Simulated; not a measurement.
# Cd(0001) / 4 layers Au(111) / Cd(0001): conductance against the set of pseudopotentials

Wanted: the least effort in the set of pseudopotentials that serves for the transmission of Cd(0001) / 4 layers Au(111) / Cd(0001).

Program: an electronic-structure code. Level of theory: plane-wave DFT, PBE, norm-conserving files; ballistic transport by layer matching (Landauer), zero bias. Results are calculated unless marked as measured.

### Step 1. The structure

The cell holds 12 atoms: 8 Cd and 4 Au. Cell: a = 2.979 Å, b = 2.979 Å, c = 31.344 Å, α = 92.7°, β = 87.3°, γ = 120.0°. It derives from Cd and Au. Regions: lead, 8 atoms (8 Cd); films, 4 atoms (4 Au). The structure is stacked along c, and the current runs across the ab planes.

### Step 2. Rung 2

This rung of a ladder sets the set of pseudopotentials to nc-default, with a cutoff of 1071 eV. Energies from -0.27 to 0.27 eV in steps of 0.036 eV cover the slope of the Fermi function at 300 K, so the program can form a conductance.

The input, input.yaml:

```yaml
crystal:
  lattice:
    - [2.97887, 0.0, 0.0]
    - [-1.489435, 2.5797770946, 0.0]
    - [1.489435, -0.8599256982, 31.2970852839]
  atoms:
    - { symbol: Cd, position: [0.3183754708, 0.6816245292, 0.0448735877] }
    - { symbol: Cd, position: [0.621793079, 0.378206921, 0.134620763] }
    - { symbol: Cd, position: [0.2585440206, 0.7414559794, 0.2243679383] }
    - { symbol: Cd, position: [0.5619616288, 0.4380383712, 0.3141151136] }
    - { symbol: Au, position: [0.868586158, 0.131413842, 0.394241526] }
    - { symbol: Au, position: [0.1784176082, 0.8215823918, 0.4647471753] }
    - { symbol: Au, position: [0.4882490584, 0.5117509416, 0.5352528247] }
    - { symbol: Au, position: [0.7980805087, 0.2019194913, 0.605758474] }
    - { symbol: Cd, position: [0.4380383712, 0.5619616288, 0.6858848864] }
    - { symbol: Cd, position: [0.7414559794, 0.2585440206, 0.7756320617] }
    - { symbol: Cd, position: [0.378206921, 0.621793079, 0.865379237] }
    - { symbol: Cd, position: [0.6816245292, 0.3183754708, 0.9551264123] }
kpoints:
  mp_grid: { grid: [12, 12, 1] }
hamiltonian:
  xc: pbe
  pseudopotentials: { kind: nc }
scf:
  occupations: { method: fermi_dirac, width: 0.1 }
output:
  transmission:
    leads: [[0, 2]]
    kmesh: [18, 18]
    e_range: [-0.27, 0.27]
    de: 0.036
```

The run is started by

```bash
$ dft run input.yaml --threads 4 --pin off --max-ram 8192MiB --backend cpu --events-out ev --progress --plain --runs-dir out
```

Numbers of over 12 decimals in the logs are rounded to 6 here.

What it wrote:

```text
Warning: crystal.symmetry: narrowed to the stabiliser of the k-point mesh — unitary ops 6 → 2; excluded 4 operations that carry a point of the 12×12×1 mesh (shift [0, 0, 0]) off the mesh (the run samples exactly the mesh kpoints.mp_grid names, as under crystal.symmetry.detect: false, and its converged state has the mesh's symmetry, not the crystal's; ε∞, the Born charges and the force constants of a linear response (`dielectric:` by the response, `phonons.method: dfpt`) are averaged over those of the crystal's operations that the state keeps within a tolerance, where `mesh_tensors`, `unaveraged_element` or `gamma_mean_max_change_ev_ang2` stands beside them; [rest of the remark cut]
Engine: dft, x86_64-unknown-linux-gnu
Pseudopotentials: kind: nc
Pseudopotential: Cd, nc, valence charge 20, recommended cutoff 1071 eV (normal), Cd.nc.paw
Pseudopotential: Au, nc, valence charge 19, recommended cutoff 1034.032677 eV (normal), Au.nc.paw
Functional definition: PBE
  parameter kappa = 0.804
  parameter beta = 0.066725
  exchange = pbe_x(kappa = kappa, mu = beta*pi^2/3)
  correlation = pbe_c(beta = beta)
Crystal: 12 atoms, lattice volume = 240.512 Å³
Basis set: ecut = 1071 eV, 18965 PW (Γ)
Bands: 142, of which v1, the nominal top of the filled ones, is band 118 counted from 1 (117 counted from 0)
Symmetry: 2 space group operations
k-points: 43 of 144 (time reversal used)
Non-local potential: Cd, projectors of the file, l = 0: 2, l = 1: 2, l = 2: 2, l = 3: 1
Non-local potential: Au, projectors of the file, l = 0: 2, l = 1: 2, l = 2: 2, l = 3: 1
Initial density: superposition of atomic densities (chi_scale 0.1, normalization cell, long waves of neutral atoms (reshape's long-wave potential 64.69 eV rms, cloud 2.80 Å wide))
Initial wavefunctions: pseudopotential atomic-orbital guess
Functional: x = pbe(κ = 0.804, μ = 0.219515), c = pbe(β = 0.066725)
SCF iter   1: F=—  HF=-54273.025422 eV  |F-HF|=—  |Δ(HF+E_count)|=         —  Δρ=2.04e-1  dr2=1.69e3  ethr=3.10e-3  ⟨swp⟩=7.3  Hψ=24085  notcnv=0  defer=163
preconditioner: auto → Kerker (q_TF=auto, 2.720 Å⁻¹)  [metal: Δε(μ)=0.005 eV  Ē_g=12.414 eV  σ=0.100 eV  W_gap=0.01  n_scr=98 (ndim 8)  ℏωp=28.3 eV  f_vac=0.000  D(μ)=9.43/eV (n_scr^D=92)]
SCF iter   2: F=—  HF=-54250.037948 eV  |F-HF|=—  |Δ(HF+E_count)|=    2.30e1  Δρ=3.93e-2  dr2=1.87e1  ethr=3.10e-3  ⟨swp⟩=4.1  Hψ=14935  notcnv=0  defer=362
SCF iter   3: F=—  HF=-54249.104168 eV  |F-HF|=—  |Δ(HF+E_count)|=   9.34e-1  Δρ=1.96e-2  dr2=1.18e1  ethr=3.10e-3  ⟨swp⟩=1.9  Hψ=7231  notcnv=0  defer=403
SCF iter   4: F=—  HF=-54248.467911 eV  |F-HF|=—  |Δ(HF+E_count)|=   6.36e-1  Δρ=1.02e-2  dr2=3.77e0  ethr=3.10e-3  ⟨swp⟩=1.8  Hψ=6532  notcnv=0  defer=423
SCF iter   5: F=—  HF=-54248.196987 eV  |F-HF|=—  |Δ(HF+E_count)|=   2.71e-1  Δρ=3.03e-3  dr2=5.10e-1  ethr=1.60e-3  ⟨swp⟩=2.3  Hψ=7310  notcnv=0  defer=487
SCF iter   6: F=—  HF=-54248.170897 eV  |F-HF|=—  |Δ(HF+E_count)|=   2.61e-2  Δρ=1.20e-3  dr2=4.43e-2  ethr=2.16e-4  ⟨swp⟩=1.5  Hψ=6150  notcnv=0  defer=492
SCF iter   7: F=—  HF=-54248.168673 eV  |F-HF|=—  |Δ(HF+E_count)|=   2.22e-3  Δρ=5.70e-4  dr2=2.52e-3  ethr=1.88e-5  ⟨swp⟩=1.3  Hψ=5920  notcnv=0  defer=492
SCF iter   8: F=—  HF=-54248.168442 eV  |F-HF|=—  |Δ(HF+E_count)|=   2.31e-4  Δρ=1.94e-4  dr2=5.60e-4  ethr=1.07e-6  ⟨swp⟩=2.2  Hψ=10750  notcnv=0  defer=490
SCF iter   9: F=—  HF=-54248.168396 eV  |F-HF|=—  |Δ(HF+E_count)|=   4.63e-5  Δρ=8.79e-5  dr2=1.19e-4  ethr=2.37e-7  ⟨swp⟩=1.8  Hψ=6729  notcnv=0  defer=490
SCF iter  10: F=—  HF=-54248.168395 eV  |F-HF|=—  |Δ(HF+E_count)|=   8.14e-7  Δρ=3.10e-5  dr2=1.69e-5  ethr=5.03e-8  ⟨swp⟩=1.7  Hψ=5708  notcnv=0  defer=490
SCF iter  11: F=—  HF=-54248.169718 eV  |F-HF|=—  |Δ(HF+E_count)|=   1.32e-3  Δρ=1.38e-5  dr2=2.96e-6  ethr=7.17e-9  ⟨swp⟩=1.7  Hψ=6277  notcnv=0  defer=491
SCF iter  12: F=—  HF=-54248.169717 eV  |F-HF|=—  |Δ(HF+E_count)|=   1.64e-7  Δρ=7.33e-6  dr2=8.80e-7  ethr=1.26e-9  ⟨swp⟩=2.2  Hψ=8693  notcnv=0  defer=491
SCF iter  13: F=—  HF=-54248.169717 eV  |F-HF|=—  |Δ(HF+E_count)|=   4.73e-8  Δρ=3.23e-6  dr2=1.51e-7  ethr=3.73e-10  ⟨swp⟩=1.8  Hψ=6469  notcnv=0  defer=491
SCF iter  14: F=-54248.169717 eV  HF=-54248.169717 eV  |F-HF|=3.98e-8  |Δ(HF+E_count)|=   5.04e-9  Δρ=1.20e-6  dr2=4.11e-8  ethr=4.24e-11  ⟨swp⟩=15.2  Hψ=30465  notcnv=0
SCF 1 converged in 14 iterations: F = -54248.169717 eV  dr2 = 4.11e-8
transmission: 718 of 7098 steps passed
transmission: 1420 of 7098 steps passed
[...]
transmission: 7098 of 7098 steps passed
SCF converged after 14 iterations
Free energy (F): -54248.169717 eV
Harris-Foulkes:  -54248.169717 eV  (|F-HF|=3.98e-8)
Internal energy: -54248.078698 eV  (E = F + TS)
E sigma→0 (E₀):  -54248.124208 eV
Entropy (-TS):   -0.091019 eV (-7.585 meV/atom)
Fermi energy:    16.595790 eV
--- Per-component energies (eV) ---
  E_band       = -3998.193061
  E_kinetic    = 17629.928562
  E_local      = -48366.370369  (includes V_loc(G=0)·N_el)
  E_nonlocal   = 1611.063517
  E_hartree    = 15875.059906
  E_xc         = -8116.403983
  E_vxc        = -6622.917480  (∫ρ·V_xc dr)
  E_ewald      = -32881.356330
  E_smearing   = -0.091019  (= −TS)
  E_closure    = -0.000000  (closes the sum)
  Σ components = -54248.169717   (vs F -54248.169717, Δ=0.00e0)
--- Band table (eV; the first three rows and the last of 43) ---
  k-point 0: bands = [... 114 lower, 13.3968, 13.7303, 13.7312, 14.5027, 14.5415, 14.5435, 14.7669, 16.5641, ... 20 higher]
  k-point 1: bands = [... 114 lower, 13.4524, 13.7530, 13.7647, 14.0373, 14.5605, 15.0435, 15.3002, 16.9263, ... 20 higher]
  k-point 2: bands = [... 114 lower, 13.5208, 13.8466, 13.9881, 14.5238, 14.6051, 15.7017, 16.0840, 17.7949, ... 20 higher]
  k-point 42: bands = [... 114 lower, 15.1275, 15.3703, 15.8688, 16.3737, 16.8279, 16.8423, 16.9556, 17.3525, ... 20 higher]
--- Transmission ---
  basis      : 163 plane waves across, 78 finite elements along
  points     : 91, standing for a mesh of 18 x 18
  filling    : by the input's occupations and mesh, since the crystals that have channels conduct as metals do. If one of these is a semiconductor, that mesh has misplaced its level
  energies   : 16 from -0.270000 to 0.270000 eV about the Fermi level, 0.036000 eV apart; the leads are filled to 0.000000 eV, and channels, transmission and decay are at 0.018000 eV
  crystal 0  : Cd2, at the sites [0, 2], period 5.6177 Å, over 22.47 Å; its Hamiltonian steps by up to 59.9 meV: too much for a lead, lay more layers or, if its atoms are ordered, name the step of that order
    offset         : up to 0.0000 Å between an atom of the period and one for which it stands
    filled         : 41.2 meV over the level at which it is neutral
    channels       : 5.709877e-1 a spin
    conductance    : 5.9114e14 S/m² at 300 K; may be off by some 0.0 % by where its bands' edges are placed, 16.9 % from the k-mesh, 0.6 % from the distance to neutral
    slowest decay  : 0.0153 /Å at (0.3333, 0.1111)
  junction   : crystal 0 to crystal 0, 0.00 to 25.68 Å
    transmission   : 3.414983e-1 a spin
    conductance    : 3.6538e14 S/m² at 300 K (3.6919e14 on every other point, 3.6558e14 on every other energy)
    error estimate : 0.1 % from the energy spacing and 0.0 % from band edges of the leads and from resonances (wavevectors taken as independent; lower de), 17.5 % from the k-mesh, 24.1 % from the steps of its leads' Hamiltonians or their offsets (lay more layers), 3.3 % from the distance to neutral
    resistance     : 1.0453e-3 Ω µm² beyond half of each lead's own
```

The job ended after 33 min (4 threads of AMD EPYC 7R43, shared host; peak memory 4.3 GiB; 1.7 h of CPU time).

Reading the cycles: dr2 is the Hartree energy of the density residual (eV), the measure of convergence; HF is the Harris–Foulkes estimate of the energy, which meets the free energy F at convergence.

This step gave:

* free energy: -54248.1697 eV
* energy at zero smearing: -54248.1242 eV
* Fermi energy: 16.60 eV
* cell area: 7.685 Å²
* step of the lead's potential: 59.9 meV
* ballistic conductance of the lead: 5.91e14 S/m²
* estimated errors of the lead's conductance: 0, 16.9, 0.6 % (band edges, k-mesh, distance from neutral)
* lead conductance per cell: 0.5863 G₀
* conductance of the junction: 3.65e14 S/m²
* junction conductance per cell: 0.3624 G₀
* estimated errors of the junction's conductance: 0.1, 0, 17.5, 24.1, 3.3 % (energy step, band edges, k-mesh, leads' steps, distance from neutral)
* area resistance that the stack adds (contact term taken off, spin by spin): 1.045 fΩ m²

Per spin. The transmission, zone mean by energy, zero at the Fermi level:

```csv
energy (eV),"transmission, zone mean"
-0.270,0.411
-0.234,0.413
-0.198,0.412
-0.162,0.407
-0.126,0.400
-0.090,0.397
-0.054,0.364
-0.018,0.371
0.018,0.341
0.054,0.349
0.090,0.359
0.126,0.383
0.162,0.404
0.198,0.419
0.234,0.431
0.270,0.445
```

Per spin. Table of open channels, zone mean, lead by energy, zero at the Fermi level:

```csv
energy (eV),"open channels, zone mean, lead"
-0.270,0.651
-0.234,0.633
-0.198,0.633
-0.162,0.614
-0.126,0.614
-0.090,0.577
-0.054,0.552
-0.018,0.599
0.018,0.571
0.054,0.571
0.090,0.645
0.126,0.701
0.162,0.719
0.198,0.719
0.234,0.719
0.270,0.756
```

Transmission over k1 and k2. At -0.0180 eV from the Fermi level (the log's summary may quote the solved energy on the other side of it).

Ten even steps from '_' (0.000) to '@' (0.999):
```
______@@______@@____________..______
____________________________________
##@@______--==--______@@##__________
##______##@@@@@@@@##______##..____..
##____--@@@@@@@@@@@@@@--____##______
##____==@@@@@@@@@@@@@@@@==____##____
__@@__--@@@@@@%%**%%@@@@@@--__@@____
________@@@@@@**----**@@@@@@________
________##@@@@%%--::--%%@@@@##______
__________@@@@@@**----**@@@@@@______
______@@__--@@@@@@%%**%%@@@@@@--__@@
##____##____==@@@@@@@@@@@@@@@@==____
##______##____--@@@@@@@@@@@@@@--____
##..____..##______##@@@@@@@@##______
##__________##@@______--==--______@@
____________________________________
________..____________@@______@@____
______########__________########____
```
Columns: k1 (b1) from -0.5 to 0.444; rows upwards: k2 (b2) from -0.5 to 0.444.

The lead's potential steps by 60 meV from period to period, which the log calls too much for a lead. The program estimates the junction's conductance to 18 % from the k-mesh, 3.3 % from the leads' distance from neutral and 24 % from their steps; more lead layers would test the latter.

By hand: 1/G − 1/G_lead = 1/0.3654 − 1/0.5911 = 1.05 fΩ m² with G in 10¹⁵ S/m².

### Step 3. Rung 3

This rung of a ladder sets the set of pseudopotentials to nc-standard, with a cutoff of 1387.78 eV.

This step: plane-wave DFT, PBE, norm-conserving files (standard); ballistic transport by layer matching (Landauer), zero bias.

input.yaml, as its differences from that of step 2:

```diff
@@ -22,3 +22,3 @@
   xc: pbe
-  pseudopotentials: { kind: nc }
+  pseudopotentials: { kind: nc, accuracy: standard }
 scf:
```

What it wrote:

```text
Warning: crystal.symmetry: narrowed to the stabiliser of the k-point mesh — unitary ops 6 → 2; excluded 4 operations that carry a point of the 12×12×1 mesh (shift [0, 0, 0]) off the mesh (the run samples exactly the mesh kpoints.mp_grid names, as under crystal.symmetry.detect: false, and its converged state has the mesh's symmetry, not the crystal's; ε∞, the Born charges and the force constants of a linear response (`dielectric:` by the response, `phonons.method: dfpt`) are averaged over those of the crystal's operations that the state keeps within a tolerance, where `mesh_tensors`, `unaveraged_element` or `gamma_mean_max_change_ev_ang2` stands beside them; [rest of the remark cut]
Engine: dft, x86_64-unknown-linux-gnu
Pseudopotentials: kind: nc
Pseudopotential: Cd, nc, valence charge 20, recommended cutoff 1387.780699 eV (normal), Cd.nc.paw (PseudoDojo's, or run here from an input of PseudoDojo's; its table is named by hamiltonian.pseudopotentials.accuracy)
Pseudopotential: Au, nc, valence charge 19, recommended cutoff 1034.032677 eV (normal), Au.nc.paw (PseudoDojo's, or run here from an input of PseudoDojo's; its table is named by hamiltonian.pseudopotentials.accuracy)
Functional definition: PBE
  parameter kappa = 0.804
  parameter beta = 0.066725
  exchange = pbe_x(kappa = kappa, mu = beta*pi^2/3)
  correlation = pbe_c(beta = beta)
Crystal: 12 atoms, lattice volume = 240.512 Å³
Basis set: ecut = 1387.780699 eV, 28127 PW (Γ)
Bands: 142, of which v1, the nominal top of the filled ones, is band 118 counted from 1 (117 counted from 0)
Symmetry: 2 space group operations
k-points: 43 of 144 (time reversal used)
Non-local potential: Cd, projectors of the file, l = 0: 2, l = 1: 2, l = 2: 2
Non-local potential: Au, projectors of the file, l = 0: 2, l = 1: 2, l = 2: 2, l = 3: 1
Initial density: superposition of atomic densities (chi_scale 0.1, normalization cell, long waves of neutral atoms (reshape's long-wave potential 64.64 eV rms, cloud 2.80 Å wide))
Initial wavefunctions: pseudopotential atomic-orbital guess
Functional: x = pbe(κ = 0.804, μ = 0.219515), c = pbe(β = 0.066725)
SCF iter   1: F=—  HF=-54324.274340 eV  |F-HF|=—  |Δ(HF+E_count)|=         —  Δρ=2.04e-1  dr2=1.69e3  ethr=3.10e-3  ⟨swp⟩=6.8  Hψ=23696  notcnv=0  defer=262
preconditioner: auto → Kerker (q_TF=auto, 2.720 Å⁻¹)  [metal: Δε(μ)=0.005 eV  Ē_g=12.428 eV  σ=0.100 eV  W_gap=0.01  n_scr=98 (ndim 8)  ℏωp=28.3 eV  f_vac=0.000  D(μ)=9.44/eV (n_scr^D=92)]
SCF iter   2: F=—  HF=-54301.234018 eV  |F-HF|=—  |Δ(HF+E_count)|=    2.30e1  Δρ=3.93e-2  dr2=1.86e1  ethr=3.10e-3  ⟨swp⟩=4.1  Hψ=14971  notcnv=0  defer=362
SCF iter   3: F=—  HF=-54300.304339 eV  |F-HF|=—  |Δ(HF+E_count)|=   9.30e-1  Δρ=1.97e-2  dr2=1.18e1  ethr=3.10e-3  ⟨swp⟩=1.9  Hψ=7211  notcnv=0  defer=412
[...]
SCF iter   7: F=—  HF=-54299.372489 eV  |F-HF|=—  |Δ(HF+E_count)|=   2.73e-3  Δρ=7.62e-4  dr2=3.38e-3  ethr=2.67e-5  ⟨swp⟩=1.2  Hψ=6043  notcnv=0  defer=494
SCF iter   8: F=—  HF=-54299.372374 eV  |F-HF|=—  |Δ(HF+E_count)|=   1.14e-4  Δρ=2.57e-4  dr2=1.06e-3  ethr=1.43e-6  ⟨swp⟩=2.0  Hψ=10772  notcnv=0  defer=490
SCF iter   9: F=—  HF=-54299.372301 eV  |F-HF|=—  |Δ(HF+E_count)|=   7.29e-5  Δρ=9.71e-5  dr2=2.05e-4  ethr=4.50e-7  ⟨swp⟩=1.1  Hψ=5623  notcnv=0  defer=490
SCF iter  10: F=—  HF=-54299.372302 eV  |F-HF|=—  |Δ(HF+E_count)|=   6.51e-7  Δρ=6.16e-5  dr2=5.38e-5  ethr=8.69e-8  ⟨swp⟩=1.4  Hψ=5809  notcnv=0  defer=490
SCF iter  11: F=—  HF=-54299.375145 eV  |F-HF|=—  |Δ(HF+E_count)|=   2.84e-3  Δρ=2.80e-5  dr2=1.21e-5  ethr=2.28e-8  ⟨swp⟩=2.0  Hψ=7275  notcnv=0  defer=491
SCF iter  12: F=—  HF=-54299.375145 eV  |F-HF|=—  |Δ(HF+E_count)|=   3.57e-7  Δρ=7.17e-6  dr2=2.66e-6  ethr=5.14e-9  ⟨swp⟩=1.4  Hψ=5911  notcnv=0  defer=491
SCF iter  13: F=—  HF=-54299.375145 eV  |F-HF|=—  |Δ(HF+E_count)|=   6.97e-8  Δρ=3.82e-6  dr2=3.12e-7  ethr=1.13e-9  ⟨swp⟩=1.7  Hψ=6634  notcnv=0  defer=491
SCF iter  14: F=-54299.375145 eV  HF=-54299.375145 eV  |F-HF|=5.88e-8  |Δ(HF+E_count)|=   9.94e-9  Δρ=2.19e-6  dr2=6.12e-8  ethr=4.24e-11  ⟨swp⟩=15.8  Hψ=34290  notcnv=0
SCF 1 converged in 14 iterations: F = -54299.375145 eV  dr2 = 6.12e-8
transmission: 726 of 7189 steps passed
transmission: 1438 of 7189 steps passed
[...]
transmission: 3595 of 7189 steps passed
WARN: the run was ended behind the SCF: a stop after 4029 completed steps of the transmission. The result of record stands; what else was asked for is given out only as far as it was finished by then, or is formed of that. The run will not end as completed
SCF converged after 14 iterations
Free energy (F): -54299.375145 eV
Harris-Foulkes:  -54299.375145 eV  (|F-HF|=5.88e-8)
Internal energy: -54299.284050 eV  (E = F + TS)
E sigma→0 (E₀):  -54299.329597 eV
Entropy (-TS):   -0.091095 eV (-7.591 meV/atom)
Fermi energy:    16.568380 eV
--- Per-component energies (eV) ---
  E_band       = -4010.921968
  E_kinetic    = 17993.191365
  E_local      = -48430.887109  (includes V_loc(G=0)·N_el)
  E_nonlocal   = 1207.307086
  E_hartree    = 15924.367250
  E_xc         = -8111.906313
  E_vxc        = -6629.287490  (∫ρ·V_xc dr)
  E_ewald      = -32881.356330
  E_smearing   = -0.091095  (= −TS)
  E_closure    = -0.000000  (closes the sum)
  Σ components = -54299.375145   (vs F -54299.375145, Δ=0.00e0)
--- Band table (eV; the first three rows and the last of 43) ---
  k-point 0: bands = [... 114 lower, 13.3791, 13.7116, 13.7125, 14.4757, 14.5212, 14.5232, 14.7391, 16.5361, ... 20 higher]
  k-point 1: bands = [... 114 lower, 13.4345, 13.7311, 13.7459, 14.0148, 14.5402, 15.0165, 15.2744, 16.8985, ... 20 higher]
  k-point 2: bands = [... 114 lower, 13.5010, 13.8278, 13.9636, 14.4993, 14.5846, 15.6746, 16.0570, 17.7670, ... 20 higher]
  k-point 42: bands = [... 114 lower, 15.1010, 15.3443, 15.8420, 16.3464, 16.7997, 16.8140, 16.9276, 17.3233, ... 20 higher]
Error: SIGTERM received: cancelled by the caller after 4029 completed steps of the transmission, in an analysis behind the self-consistent cycle: that cycle's result was reported, and what else the deck asks for behind it is given out only as far as it was finished by then, or is formed of that: a resume of the run directory makes the rest
```

Elapsed: 23 min, on 4 threads; peak memory 6 GiB.

The run was cut off at the time limit after its SCF cycle had converged; no result of it is taken.

The program's message: “Error: SIGTERM received: cancelled by the caller after 4029 completed steps of the transmission, in an analysis behind the self-consistent cycle: that cycle's result was reported, and what else the de …”

### Step 4. Summary of results

```json
{"conductance, set of pseudopotentials nc-default": "0.3654×10¹⁵ S/m²"}
```

What this shows: Over the ladder the conductance spans 0 %. The choices span 0 % in the conductance and a factor of 1 in time; none of them is the reference. Spin-orbit coupling is left out, which matters for Au. A lead's potential steps by up to 60 meV from period to period, which the log calls too much, so longer leads could move the result. The program's error estimate for the conductance, leads' steps apart, is near 18 %. The program's estimate of the error from the leads' steps alone runs to 24 %. Au(111) is stretched by 3.3 % in plane to fit Cd(0001), at its own atomic volume. 1 further run is left out: refused by the program, or repeats without effect or without named leads.

[Logs are printed without paths, hosts, clocks, repeated set-up lines and the standing remarks that a program may print on its own settings, such as how far it seeks lower states.]

[Hosts, paths, dates, database ids (printed as entryN), source tags and the programs' standing remarks are cut or masked in the printed files.]
